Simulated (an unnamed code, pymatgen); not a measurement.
# KNiBr₃: calculated diffraction lines

Space group P4mm (no. 99), a = 4.9643 Å, c = 4.9646 Å.

```csv
site,atom,x,y,z
1a,Br,0,0,0.0022
2c,Br,1/2,0,0.5021
1a,Ni,0,0,0.5022
1b,K,1/2,1/2,0.0020
```

A made-up structure: cell and coordinates come from a PBEsol relaxation of a made-up starting structure.

Give the powder pattern for Cu Kα (mean) X-rays, λ = 1.54184 Å, 2θ from 5° to 45° (lines of intensity 1 or more; isotropic B of 1.21 Å² (Br), 1.69 Å² (Ni) and 1.53 Å² (K)).

```csv
2θ (°),d (Å),I,hkl
17.866,4.9646,23.6,001
17.867,4.9643,47.2,100
25.372,3.5104,2.1,101
25.373,3.5103,1.0,110
31.206,2.8662,100.0,111
36.187,2.4823,40.2,002
36.189,2.4822,80.5,200
40.636,2.2202,10.5,102
40.637,2.2201,10.5,201
40.638,2.2201,10.5,210
```

The strongest lines are 111 at 31.21°, 200 at 36.19° and 100 at 17.87°. Calculated with pymatgen: kinematic powder X-ray diffraction, neutral independent atoms without anomalous dispersion, Lorentz-polarisation factor of an unpolarised beam without monochromator.

Intensity goes as |F|² × multiplicity × Lorentz-polarisation factor, with F = Σ f exp(−B s²) × Σ exp 2πi(hx + ky + lz) over the elements, s = sin θ/λ (f in electrons):

| hkl | s (Å⁻¹) | Br: f·T × phase sum | Ni: f·T × phase sum | K: f·T × phase sum | abs F | m | LP | I |
| --- | --- | --- | --- | --- | --- | --- | --- | --- |
| 111 | 0.174 | 27.88 × (3.00+0.04i) | 21.93 × (-1.00-0.01i) | 13.83 × (1.00+0.01i) | 75.5 | 8 | 24.9 | 100.0 |
| 102 | 0.225 | 25.08 × (1.00+0.03i) | 19.51 × (1.00+0.03i) | 11.96 × (-1.00-0.03i) | 32.6 | 8 | 13.9 | 10.5 |
| 200 | 0.201 | 26.37 × (3.00) | 20.65 × (1.00) | 12.82 × (1.00) | 112.6 | 4 | 18.0 | 80.5 |

For 111, |F| is 63 % of what all atoms in phase would give; for 102 it is 31 %.

Run times and hardware (KNiBr3), all on 4 threads of Arm Neoverse V1, shared host:

| program | run | level | atoms | k-mesh | cutoff | wall time |
| --- | --- | --- | --- | --- | --- | --- |
| pymatgen | X-ray powder pattern | – | – | – | – | 1.6 s |
| unnamed code | cell relaxation | PBEsol, spin-polarised | 5 | 5×5×5 | 420 eV | 70 s |

[Logs are printed without paths, hosts, clocks, repeated set-up lines and the standing remarks that a program may print on its own settings, such as how far it seeks lower states.]

[A formula made up here can match a known compound.]
